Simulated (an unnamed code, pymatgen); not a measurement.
# An unknown phase: cell and symmetry from its lines

Radiation: neutrons of λ = 1.622 Å. One phase. Its formula is KSnRhS4.

Simulated with pymatgen: kinematic powder neutron diffraction, constant wavelength, bound coherent scattering lengths of natural elements, Lorentz factor 1/(sin² θ cos θ), nuclear scattering alone; isotropic B of 0.74 Å² (Sn), 0.91 Å² (Rh), 1.32 Å² (K) and 1.44 Å² (S). Listed are lines of intensity 0.5 or more between 1° and 40°.

```tsv
2θ (°)	I
12.420	100.0
15.304	5.9
17.027	2.2
22.164	2.9
24.989	11.2
25.249	1.4
25.712	1.9
28.229	4.5
29.657	8.2
30.138	2.6
30.612	28.1
30.889	17.6
32.768	0.8
33.842	1.1
34.445	1.4
35.821	0.6
36.346	82.8
36.418	36.0
36.965	2.2
39.710	1.5
```

Q: What are the crystal system, the lattice parameters and the possible space groups?

A cell with monoclinic axes accounts for every line: 1/d² = h²a*² + k²b*² + l²c*² + 2hl a*c* cos β*. Least squares over the listed lines gives a*² = 0.026956, b*² = 0.072626, c*² = 0.017791 and 2a*c* cos β* = 0.011425 Å⁻².

| 2θ (°) | 1/d² obs | hkl | 1/d² calc |
| --- | --- | --- | --- |
| 12.420 | 0.01779 | 001 | 0.01779 |
| 15.304 | 0.02696 | 100 | 0.02696 |
| 17.027 | 0.03332 | 1 0 -1 | 0.03332 |
| 22.164 | 0.05617 | 101 | 0.05617 |
| 24.989 | 0.07116 | 002 | 0.07116 |
| 25.249 | 0.07263 | 010 | 0.07263 |
| 25.712 | 0.07527 | 1 0 -2 | 0.07527 |
| 28.229 | 0.09042 | 011 | 0.09042 |
| 29.657 | 0.09958 | 110 | 0.09958 |
| 30.138 | 0.10276 | 2 0 -1 | 0.10276 |
| 30.612 | 0.10595 | 1 1 -1 | 0.10595 |
| 30.889 | 0.10782 | 200 | 0.10782 |
| 32.768 | 0.12097 | 102 | 0.12097 |
| 33.842 | 0.12880 | 111 | 0.12880 |
| 34.445 | 0.13329 | 2 0 -2 | 0.13329 |
| 35.821 | 0.14379 | 012 | 0.14379 |
| 36.346 | 0.14789 | 1 1 -2 | 0.14790 |
| 36.418 | 0.14846 | 201 | 0.14846 |
| 36.965 | 0.15280 | 1 0 -3 | 0.15280 |
| 39.710 | 0.17539 | 2 1 -1 | 0.17539 |

Cell: a = 6.3092 Å, b = 3.7107 Å, c = 7.7661 Å, β = 105.12°; volume 175.5 Å³. Other choices of a and c in the same plane describe the same lattice.

In the true structure no condition holds for general hkl: the lattice is primitive. The space group sets no further condition on zones or rows. Absences alone leave P2, Pm and P2/m; intensities must choose among them.

In the model, 1 formula unit of KSnRhS4 fills the cell, 25.1 Å³ a site, density 3.68 g/cm³.

The structure behind the pattern is KSnRhS₄ in Pm (no. 6):

```csv
site,atom,x,y,z
1a,Sn,0.0087,0,0.0059
1b,Rh,0.5081,1/2,0.0020
1b,K,0.6457,1/2,0.5090
1b,S,0.1344,1/2,0.8189
1a,S,0.6003,0,0.8366
1b,S,0.8763,1/2,0.1888
1a,S,0.4176,0,0.1693
```

A made-up structure: cell and coordinates come from a PBE relaxation of a made-up starting structure.

Wall times of the underlying runs (KSnRhS4), all on 4 threads of AMD EPYC 7B13 (Zen 3), shared host:

| program | run | level | atoms | k-mesh | cutoff | wall time |
| --- | --- | --- | --- | --- | --- | --- |
| pymatgen | neutron powder pattern | – | – | – | – | 1.3 s |
| unnamed code | cell relaxation | PBE | 7 | 5×7×4 | 420 eV | 38 s |

[Logs are printed without paths, hosts, clocks, repeated set-up lines and the standing remarks that a program may print on its own settings, such as how far it seeks lower states.]

[A formula made up here can match a known compound.]
